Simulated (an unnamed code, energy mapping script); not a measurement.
# Spin model of VSe2 monolayer from collinear orders, part 2 of 3

Aim: the exchange couplings of VSe2 monolayer from the energies of a few collinear orders, and the ordering temperature that they give.

r²SCAN with U = 2.08 eV on V d, ortho-atomic projectors; plane waves, U on orthogonalised atomic orbitals unless named otherwise, collinear spin, no spin–orbit coupling.

So far. Step 4 (Order 1: parallel, cell A of 6 atoms): The run ends ferromagnetic.

### 5. Run 2 (compensated +−; cell A, 6 atoms)

This order reverses 4 of the 6 neighbours at 3.35 Å and 4 of the 6 neighbours at 5.81 Å, counted for an average magnetic atom.

Contents of input.yaml:

```yaml
crystal:
  lattice:
    - [3.354999867, 0.0, 0.0]
    - [-3.354999868, 5.81103023, 0.0]
    - [0.0, 0.0, 18.067]
  atoms:
    - { symbol: V, position: [0.0, 0.0, 0.5], spin: 2.0 }
    - { symbol: V, position: [0.0, 0.5, 0.5], spin: -2.0 }
    - { symbol: Se, position: [0.666666667, 0.166666666, 0.584879] }
    - { symbol: Se, position: [0.666666667, 0.666666667, 0.584879] }
    - { symbol: Se, position: [0.333333333, 0.333333334, 0.415121] }
    - { symbol: Se, position: [0.333333333, 0.833333333, 0.415121] }
magnetization:
  spin_polarized: true
kpoints:
  mp_grid: { grid: [12, 6, 1] }
hamiltonian:
  xc: r2scan
  hubbard:
    sites:
      - { species: V, l: d, u_eff: 2.08 }
      - { site: 0, l: d, u_eff: 2.08, starting_ns: [{ spin: up, occupation_matrix: v1_major }, { spin: down, occupation_matrix: v1_minor }] }
      - { site: 1, l: d, u_eff: 2.08, starting_ns: [{ spin: up, occupation_matrix: v1_minor }, { spin: down, occupation_matrix: v1_major }] }
    projectors: ortho-atomic
    occupation_matrices:
      v1_major:
        matrix:
          - [0.244, 0.003, 0.002, 0.021, 0.037]
          - [0.003, 0.648, 0.013, 0.039, 0.186]
          - [0.002, 0.013, 0.633, 0.141, 0.039]
          - [0.021, 0.039, 0.141, 0.519, 0.152]
          - [0.037, 0.186, 0.039, 0.152, 0.695]
      v1_minor:
        matrix:
          - [0.102, -0.001, 0.0, -0.001, -0.001]
          - [-0.001, 0.27, 0.002, -0.002, -0.115]
          - [0.0, 0.002, 0.268, -0.112, -0.002]
          - [-0.001, -0.002, -0.112, 0.172, -0.006]
          - [-0.001, -0.115, -0.002, -0.006, 0.165]
scf:
  occupations: { method: fermi_dirac, width: 0.04 }
output:
  eigenvalues: true
  write_density: true
  write_potential: true
  elf: true
  volumetric_format: npy
```

Started as:

```
dft run input.yaml --threads 4 --pin off --max-ram 8192MiB --backend cpu --events-out ev --progress --plain --runs-dir out
```

Numbers of over 12 decimals in the logs are rounded to 6 here.

Output:

```text
[...]
Crystal: 6 atoms, lattice volume = 352.234 Å³
Basis set: ecut = 500 eV, 8909 PW (Γ), exchange–correlation on 100×200×540 points (64 copies of the dense FFT grid, shifted against one another)
Bands: 57, of which v1, the nominal top of the filled ones, is band 45 counted from 1 (44 counted from 0)
Symmetry: 2 space group operations
k-points: 38 of 72
[...]
Starting moments: Σ|m| = 4 μB on 2 of 6 sites
[...]
SCF iter  32: F=-27747.681903 eV  HF=-27747.681903 eV  |F-HF|=2.43e-8  |Δ(HF+E_count)|=   1.81e-7  Δρ=1.68e-6 (↑1.68e-6 ↓1.68e-6)  dr2=3.21e-9  dr2_τ=2.45e-10  dr2_m=6.59e-9  M=0.000 μB ∫|m|=3.769 μB  ethr=1.28e-11  ⟨swp⟩=1.3  Hψ=6758  notcnv=0
SCF 1 converged in 32 iterations: F = -27747.681903 eV  dr2 = 3.21e-9
[...]
SCF converged after 32 iterations
Magnetization: 0.0000 μB (45.0000 up, 45.0000 down)
Absolute magnetization: 3.7590 μB (∫|ρ↑−ρ↓|, with the PAW one-centre terms)
[...]
Per-site moments (μB) at R_I (Å): [(1.474551, 1.019105), (-1.474551, 1.019105), (-0.043891, 1.019105), (0.043891, 1.019105), (0.043891, 1.019105), (-0.043891, 1.019105)]
Free energy (F): -27747.681903 eV
[...]
Internal energy: -27747.670872 eV  (E = F + TS)
E sigma→0 (E₀):  -27747.676387 eV
Entropy (-TS):   -0.011031 eV (-1.838 meV/atom)
Fermi energy:    -0.286759 eV
[...]
--- Specified on-site occupations, and those of the state reported ---
  electrons in the specified blocks: 7.4320 specified, 7.4746 found
[...]
--- Band table (eV; the first three rows and the last of 76) ---
  k-point 0 ↑: bands = [... 41 lower, -1.5268, -1.1331, -1.0250, 0.5207, 0.8023, 0.8115, 1.4201, 2.5517, ... 8 higher]
  k-point 1 ↑: bands = [... 41 lower, -1.4059, -1.3954, -0.8214, 0.0428, 0.7209, 0.8322, 1.4209, 2.6541, ... 8 higher]
  k-point 2 ↑: bands = [... 41 lower, -1.7444, -1.2692, -0.7157, -0.6220, 0.5517, 0.9061, 1.4131, 2.6775, ... 8 higher]
  k-point 37 ↓: bands = [... 41 lower, -2.8303, -2.2867, -2.1010, -0.8394, -0.2609, 1.4487, 2.1808, 2.4041, ... 8 higher]
Occupation matrices written to <dir>
```

It took 82 s on 4 threads of Arm Neoverse V2, shared host; peak memory 3.2 GiB.

Spin moment in the sphere by atom:

```csv
atom,spin moment in the sphere (μB)
V1,1.47
V2,-1.47
Se3,-0.04
Se4,0.04
Se5,0.04
Se6,-0.04
```

The run ends antiferromagnetic, 6.59 meV a magnetic atom below the parallel order of its cell (energies taken at zero occupation width, not the printed F).

Spin density in the cb plane at fractional x = 0.000, with atoms of V within 0.2 Å of it.

Ten even steps from '0' (-1.6 e/Å³) to '9' (1.6 e/Å³), each cell a mean:
```
44444444444444444555578655444455555555555555
54444554544444444455556555445555555545555454
54554445454444444445555555555555555554544545
45555454544444444444555555555555555555455454
44545545444444444444444445555555555554455545
55454454444444444554444444555555555545544545
55555555544444445554432444455555554444444444
55555555554545555544410344455555444444444444
55555555555555555444421344555544444444444444
45555445455555555544443444554444444454444545
45445554545555555554444444444444444445455454
54444545455555555555444444444444444444544545
55454454555555555555555554444444444445544454
44545545555555555445555555444444444454455454
44444444455555554445567555544444445555555555
44444444445454444455589655544444555555555555
```
Columns run along c (18.1 Å), rows up along b (6.7 Å). Atoms in or near the plane, at fractional coordinates: V at (0.50, 0.00), V at (0.50, 0.50).

ELF in the cb plane at fractional x = 0.000, with atoms of V within 0.2 Å of it. It is the smooth field of the valence electrons, not physical close to the nuclei.

Ten even steps from '0' (0.00) to '9' (0.74), each cell a mean:
```
00000000000000000121399712210000000000000000
00000000000000013565255336642100000000000000
00000000000000258998621379987410000000000000
00000000000001489999843689999620000000000000
00000000000001479999732589998520000000000000
00000000000000136787422368875200000000000000
00000000000000001343378524421000000000000000
00000000000000000110499811100000000000000000
00000000000000000121399712210000000000000000
00000000000000013565255336642100000000000000
00000000000000258998621379987410000000000000
00000000000001489999843689999620000000000000
00000000000001479999732589998520000000000000
00000000000000136787422368875200000000000000
00000000000000001343378524421000000000000000
00000000000000000110499811100000000000000000
```
Columns run along c (18.1 Å), rows up along b (6.7 Å). Atoms in or near the plane, at fractional coordinates: V at (0.50, 0.00), V at (0.50, 0.50).

### 6. Parallel start in cell B (9 atoms)

The parallel order again, as the reference for this cell.

Contents of input.yaml:

```yaml
crystal:
  lattice:
    - [3.354999867, 0.0, 0.0]
    - [-5.032499802, 8.716545345, 0.0]
    - [0.0, 0.0, 18.067]
  atoms:
    - { symbol: V, position: [0.0, 0.0, 0.5], spin: 2.0 }
    - { symbol: V, position: [0.0, 0.333333333, 0.5], spin: 2.0 }
    - { symbol: V, position: [0.0, 0.666666667, 0.5], spin: 2.0 }
    - { symbol: Se, position: [0.666666667, 0.111111111, 0.584879] }
    - { symbol: Se, position: [0.666666667, 0.444444444, 0.584879] }
    - { symbol: Se, position: [0.666666667, 0.777777778, 0.584879] }
    - { symbol: Se, position: [0.333333333, 0.222222222, 0.415121] }
    - { symbol: Se, position: [0.333333333, 0.555555556, 0.415121] }
    - { symbol: Se, position: [0.333333333, 0.888888889, 0.415121] }
magnetization:
  spin_polarized: true
kpoints:
  mp_grid: { grid: [12, 4, 1] }
hamiltonian:
  xc: r2scan
  hubbard:
    sites:
      - { species: V, l: d, u_eff: 2.08 }
      - { site: 0, l: d, u_eff: 2.08, starting_ns: [{ spin: up, occupation_matrix: v1_major }, { spin: down, occupation_matrix: v1_minor }] }
      - { site: 1, l: d, u_eff: 2.08, starting_ns: [{ spin: up, occupation_matrix: v1_major }, { spin: down, occupation_matrix: v1_minor }] }
      - { site: 2, l: d, u_eff: 2.08, starting_ns: [{ spin: up, occupation_matrix: v1_major }, { spin: down, occupation_matrix: v1_minor }] }
    projectors: ortho-atomic
    occupation_matrices:
      v1_major:
        matrix:
          - [0.244, 0.003, 0.002, 0.021, 0.037]
          - [0.003, 0.648, 0.013, 0.039, 0.186]
          - [0.002, 0.013, 0.633, 0.141, 0.039]
          - [0.021, 0.039, 0.141, 0.519, 0.152]
          - [0.037, 0.186, 0.039, 0.152, 0.695]
      v1_minor:
        matrix:
          - [0.102, -0.001, 0.0, -0.001, -0.001]
          - [-0.001, 0.27, 0.002, -0.002, -0.115]
          - [0.0, 0.002, 0.268, -0.112, -0.002]
          - [-0.001, -0.002, -0.112, 0.172, -0.006]
          - [-0.001, -0.115, -0.002, -0.006, 0.165]
scf:
  occupations: { method: fermi_dirac, width: 0.04 }
output:
  eigenvalues: true
```

Output:

```text
[...]
Crystal: 9 atoms, lattice volume = 528.352 Å³
Basis set: ecut = 500 eV, 13381 PW (Γ), exchange–correlation on 100×300×540 points (64 copies of the dense FFT grid, shifted against one another)
Bands: 85, of which v1, the nominal top of the filled ones, is band 68 counted from 1 (67 counted from 0)
Symmetry: 6 space group operations
k-points: 26 of 48
[...]
k-point 1 ↑: bands = [... 64 lower, -1.4548, -1.3553, -1.1931, -0.9663, -0.3372, 0.0480, 0.5353, 0.9152, ... 13 higher]
  k-point 2 ↑: bands = [... 64 lower, -1.1881, -1.1881, -0.9781, -0.6762, -0.5680, -0.5680, 0.8212, 0.8212, ... 13 higher]
  k-point 25 ↓: bands = [... 64 lower, -2.1388, -1.2128, 1.0216, 2.0314, 2.0314, 2.7169, 2.7169, 3.0628, ... 13 higher]
Occupation matrices written to <dir>
[key lines of the parts left out:]
SCF converged after 21 iterations
Magnetization: 3.7040 μB (69.3520 up, 65.6480 down)
Free energy (F): -41621.502365 eV
Fermi energy:    -0.151175 eV
```

It took 2.2 min on 4 threads; peak memory 4.2 GiB; 8.7 min of CPU time.

The run ends ferromagnetic. For each magnetic atom its energy differs from the parallel run of the first cell by 0.00 meV, an error that one common reference would have brought in.

### 7. Order 4: uncompensated ++−, cell B of 9 atoms

This order reverses 2.67 of the 6 neighbours at 3.35 Å and 4 of the 6 neighbours at 5.81 Å, counted for an average magnetic atom.

input.yaml, as its differences from that of step 6:

```diff
@@ -8,3 +8,3 @@
     - { symbol: V, position: [0.0, 0.333333333, 0.5], spin: 2.0 }
-    - { symbol: V, position: [0.0, 0.666666667, 0.5], spin: 2.0 }
+    - { symbol: V, position: [0.0, 0.666666667, 0.5], spin: -2.0 }
     - { symbol: Se, position: [0.666666667, 0.111111111, 0.584879] }
@@ -26,3 +26,3 @@
       - { site: 1, l: d, u_eff: 2.08, starting_ns: [{ spin: up, occupation_matrix: v1_major }, { spin: down, occupation_matrix: v1_minor }] }
-      - { site: 2, l: d, u_eff: 2.08, starting_ns: [{ spin: up, occupation_matrix: v1_major }, { spin: down, occupation_matrix: v1_minor }] }
+      - { site: 2, l: d, u_eff: 2.08, starting_ns: [{ spin: up, occupation_matrix: v1_minor }, { spin: down, occupation_matrix: v1_major }] }
     projectors: ortho-atomic
```

Output:

```text
[...]
Crystal: 9 atoms, lattice volume = 528.352 Å³
Basis set: ecut = 500 eV, 13381 PW (Γ), exchange–correlation on 100×300×540 points (64 copies of the dense FFT grid, shifted against one another)
Bands: 85, of which v1, the nominal top of the filled ones, is band 68 counted from 1 (67 counted from 0)
Symmetry: 2 space group operations
k-points: 26 of 48
[...]
k-point 1 ↑: bands = [... 64 lower, -1.3534, -1.1139, -0.7416, 0.0445, 0.2739, 0.8137, 0.8870, 1.0480, ... 13 higher]
  k-point 2 ↑: bands = [... 64 lower, -1.1939, -1.0859, -0.8645, -0.5256, 0.4697, 0.7000, 0.9059, 1.0041, ... 13 higher]
  k-point 25 ↓: bands = [... 64 lower, -2.1252, -1.1612, -0.9001, -0.2628, 1.0529, 1.8545, 2.0044, 2.3595, ... 13 higher]
Occupation matrices written to <dir>
[key lines of the parts left out:]
SCF converged after 39 iterations
Magnetization: 1.2729 μB (68.1364 up, 66.8636 down)
Free energy (F): -41621.423513 eV
Fermi energy:    -0.199646 eV
```

It took 3.8 min on 4 threads; peak memory 4.3 GiB.

The run ends ferrimagnetic, 26.11 meV a magnetic atom above the parallel order of its cell (energies taken at zero occupation width, not the printed F).

### 8. Run 5 (parallel; cell C, 9 atoms)

A new cell needs its own zero of energy.

This run holds the same structure in another cell (a 3.355 → 5.811 Å, γ 120.0 → 30.0°).

Contents of input.yaml:

```yaml
crystal:
  lattice:
    - [-1.0e-09, 5.81103023, 0.0]
    - [-5.032499802, 8.716545345, 0.0]
    - [0.0, 0.0, 18.067]
  atoms:
    - { symbol: V, position: [0.0, 0.0, 0.5], spin: 2.0 }
    - { symbol: V, position: [0.0, 0.333333333, 0.5], spin: 2.0 }
    - { symbol: V, position: [0.0, 0.666666667, 0.5], spin: 2.0 }
    - { symbol: Se, position: [0.666666667, 0.666666666, 0.584879] }
    - { symbol: Se, position: [0.666666667, 0.0, 0.584879] }
    - { symbol: Se, position: [0.666666667, 0.333333333, 0.584879] }
    - { symbol: Se, position: [0.333333333, 0.0, 0.415121] }
    - { symbol: Se, position: [0.333333333, 0.333333334, 0.415121] }
    - { symbol: Se, position: [0.333333333, 0.666666667, 0.415121] }
magnetization:
  spin_polarized: true
kpoints:
  mp_grid: { grid: [12, 12, 1] }
hamiltonian:
  xc: r2scan
  hubbard:
    sites:
      - { species: V, l: d, u_eff: 2.08 }
      - { site: 0, l: d, u_eff: 2.08, starting_ns: [{ spin: up, occupation_matrix: v1_major }, { spin: down, occupation_matrix: v1_minor }] }
      - { site: 1, l: d, u_eff: 2.08, starting_ns: [{ spin: up, occupation_matrix: v1_major }, { spin: down, occupation_matrix: v1_minor }] }
      - { site: 2, l: d, u_eff: 2.08, starting_ns: [{ spin: up, occupation_matrix: v1_major }, { spin: down, occupation_matrix: v1_minor }] }
    projectors: ortho-atomic
    occupation_matrices:
      v1_major:
        matrix:
          - [0.244, 0.003, 0.002, 0.021, 0.037]
          - [0.003, 0.648, 0.013, 0.039, 0.186]
          - [0.002, 0.013, 0.633, 0.141, 0.039]
          - [0.021, 0.039, 0.141, 0.519, 0.152]
          - [0.037, 0.186, 0.039, 0.152, 0.695]
      v1_minor:
        matrix:
          - [0.102, -0.001, 0.0, -0.001, -0.001]
          - [-0.001, 0.27, 0.002, -0.002, -0.115]
          - [0.0, 0.002, 0.268, -0.112, -0.002]
          - [-0.001, -0.002, -0.112, 0.172, -0.006]
          - [-0.001, -0.115, -0.002, -0.006, 0.165]
scf:
  occupations: { method: fermi_dirac, width: 0.04 }
output:
  eigenvalues: true
```

Output:

```text
[...]
Crystal: 9 atoms, lattice volume = 528.352 Å³
Basis set: ecut = 500 eV, 13481 PW (Γ), exchange–correlation on 180×300×540 points (64 copies of the dense FFT grid, shifted against one another)
Bands: 85, of which v1, the nominal top of the filled ones, is band 68 counted from 1 (67 counted from 0)
Symmetry: 6 space group operations
k-points: 74 of 144
[...]
k-point 1 ↑: bands = [... 64 lower, -1.6498, -1.4872, -0.7846, -0.7495, 0.0895, 0.1210, 0.2309, 0.8903, ... 13 higher]
  k-point 2 ↑: bands = [... 64 lower, -1.5918, -1.3960, -0.7923, -0.7046, -0.0687, -0.0001, 0.0893, 0.9355, ... 13 higher]
  k-point 73 ↓: bands = [... 64 lower, -1.2715, -1.2152, 1.0140, 1.9322, 1.9322, 2.6765, 2.6765, 3.0092, ... 13 higher]
Occupation matrices written to <dir>
[key lines of the parts left out:]
SCF converged after 22 iterations
Magnetization: 3.6552 μB (69.3276 up, 65.6724 down)
Free energy (F): -41621.509356 eV
Fermi energy:    -0.152831 eV
```

Wall time 6.1 min (4 threads); peak memory 7.3 GiB; 24 min of CPU time.

The run ends ferromagnetic. For each magnetic atom its energy differs from the parallel run of the first cell by -2.80 meV, an error that one common reference would have brought in.

### 9. Run 6 (uncompensated ++−; cell C, 9 atoms)

Reversing part of the moments probes the couplings between the two sets.

input.yaml, as its differences from that of step 8:

```diff
@@ -8,3 +8,3 @@
     - { symbol: V, position: [0.0, 0.333333333, 0.5], spin: 2.0 }
-    - { symbol: V, position: [0.0, 0.666666667, 0.5], spin: 2.0 }
+    - { symbol: V, position: [0.0, 0.666666667, 0.5], spin: -2.0 }
     - { symbol: Se, position: [0.666666667, 0.666666666, 0.584879] }
@@ -26,3 +26,3 @@
       - { site: 1, l: d, u_eff: 2.08, starting_ns: [{ spin: up, occupation_matrix: v1_major }, { spin: down, occupation_matrix: v1_minor }] }
-      - { site: 2, l: d, u_eff: 2.08, starting_ns: [{ spin: up, occupation_matrix: v1_major }, { spin: down, occupation_matrix: v1_minor }] }
+      - { site: 2, l: d, u_eff: 2.08, starting_ns: [{ spin: up, occupation_matrix: v1_minor }, { spin: down, occupation_matrix: v1_major }] }
     projectors: ortho-atomic
```

Output:

```text
[...]
SCF iter  48: F=—  HF=-41621.485069 eV  |F-HF|=—  |Δ(HF+E_count)|=   3.24e-5  Δρ=1.58e-5 (↑1.58e-5 ↓8.37e-6)  dr2=1.05e-6  dr2_τ=2.06e-8  dr2_m=9.43e-8  M=1.167 μB ∫|m|=5.620 μB  β_m=1.20  ethr=5.17e-10  ⟨swp⟩=3.5  Hψ=29563  notcnv=0  defer=1179  κ⁻¹=1.2e-3(r=8)
SCF iter  49: F=—  HF=-41621.485119 eV  |F-HF|=—  |Δ(HF+E_count)|=   4.97e-5  Δρ=1.53e-5 (↑1.53e-5 ↓8.11e-6)  dr2=6.83e-7  dr2_τ=1.88e-8  dr2_m=7.76e-8  M=1.172 μB ∫|m|=5.627 μB  β_m=1.20  ethr=5.17e-10  ⟨swp⟩=3.5  Hψ=33056  notcnv=0  defer=1180  κ⁻¹=5.2e-4(r=8)
Error: SIGTERM received: cancelled by the caller after 49 completed SCF iterations
```

The job ended after 12 min (4 threads; peak memory 7.3 GiB).

The run was stopped unfinished when the time set aside for it ran out, so what it printed is not taken as a result.

### 10. Parallel start in cell D (12 atoms)

A new cell needs its own zero of energy.

Contents of input.yaml:

```yaml
crystal:
  lattice:
    - [-1.0e-09, 5.81103023, 0.0]
    - [-6.709999736, 11.62206046, 0.0]
    - [0.0, 0.0, 18.067]
  atoms:
    - { symbol: V, position: [0.0, 0.0, 0.5], spin: 2.0 }
    - { symbol: V, position: [0.0, 0.25, 0.5], spin: 2.0 }
    - { symbol: V, position: [0.0, 0.5, 0.5], spin: 2.0 }
    - { symbol: V, position: [0.0, 0.75, 0.5], spin: 2.0 }
    - { symbol: Se, position: [0.666666667, 0.75, 0.584879] }
    - { symbol: Se, position: [0.666666667, 0.0, 0.584879] }
    - { symbol: Se, position: [0.666666667, 0.25, 0.584879] }
    - { symbol: Se, position: [0.666666667, 0.5, 0.584879] }
    - { symbol: Se, position: [0.333333333, 0.0, 0.415121] }
    - { symbol: Se, position: [0.333333333, 0.25, 0.415121] }
    - { symbol: Se, position: [0.333333333, 0.5, 0.415121] }
    - { symbol: Se, position: [0.333333333, 0.75, 0.415121] }
magnetization:
  spin_polarized: true
kpoints:
  mp_grid: { grid: [12, 6, 1] }
hamiltonian:
  xc: r2scan
  hubbard:
    sites:
      - { species: V, l: d, u_eff: 2.08 }
      - { site: 0, l: d, u_eff: 2.08, starting_ns: [{ spin: up, occupation_matrix: v1_major }, { spin: down, occupation_matrix: v1_minor }] }
      - { site: 1, l: d, u_eff: 2.08, starting_ns: [{ spin: up, occupation_matrix: v1_major }, { spin: down, occupation_matrix: v1_minor }] }
      - { site: 2, l: d, u_eff: 2.08, starting_ns: [{ spin: up, occupation_matrix: v1_major }, { spin: down, occupation_matrix: v1_minor }] }
      - { site: 3, l: d, u_eff: 2.08, starting_ns: [{ spin: up, occupation_matrix: v1_major }, { spin: down, occupation_matrix: v1_minor }] }
    projectors: ortho-atomic
    occupation_matrices:
      v1_major:
        matrix:
          - [0.244, 0.003, 0.002, 0.021, 0.037]
          - [0.003, 0.648, 0.013, 0.039, 0.186]
          - [0.002, 0.013, 0.633, 0.141, 0.039]
          - [0.021, 0.039, 0.141, 0.519, 0.152]
          - [0.037, 0.186, 0.039, 0.152, 0.695]
      v1_minor:
        matrix:
          - [0.102, -0.001, 0.0, -0.001, -0.001]
          - [-0.001, 0.27, 0.002, -0.002, -0.115]
          - [0.0, 0.002, 0.268, -0.112, -0.002]
          - [-0.001, -0.002, -0.112, 0.172, -0.006]
          - [-0.001, -0.115, -0.002, -0.006, 0.165]
scf:
  occupations: { method: fermi_dirac, width: 0.04 }
output:
  eigenvalues: true
```

Output:

```text
[...]
k-point 1 ↑: bands = [... 86 lower, -1.5482, -1.5159, -0.9398, -0.7513, -0.7323, -0.4054, 0.0979, 0.0988, ... 19 higher]
  k-point 2 ↑: bands = [... 86 lower, -1.3956, -1.1903, -0.8677, -0.8311, -0.7780, -0.4586, -0.1283, 0.1211, ... 19 higher]
  k-point 37 ↓: bands = [... 86 lower, -1.5276, -1.5276, 1.8072, 1.8072, 1.9272, 1.9272, 2.5628, 2.5628, ... 19 higher]
Occupation matrices written to <dir>
[key lines of the parts left out:]
SCF converged after 27 iterations
Magnetization: 4.9382 μB (92.4691 up, 87.5309 down)
Free energy (F): -55495.342971 eV
Fermi energy:    -0.155431 eV
```

Elapsed: 8 min, on 4 threads; peak memory 7.2 GiB; 31 min of CPU time.

The run ends ferromagnetic. For each magnetic atom its energy differs from the parallel run of the first cell by -1.85 meV, an error that one common reference would have brought in.

(Continued in part 3 of 3.)

[Logs and program files are shortened in this print: banners, set-up blocks, solver, clock and traceback lines can be left out without a mark of their own.]

[Logs are printed without paths, hosts, clocks, repeated set-up lines and the standing remarks that a program may print on its own settings, such as how far it seeks lower states.]

[Hosts, paths, dates, database ids (printed as entryN), source tags and the programs' standing remarks are cut or masked in the printed files.]

[Where a cell is said to come from a database of computed structures, the database is the Materials Project.]
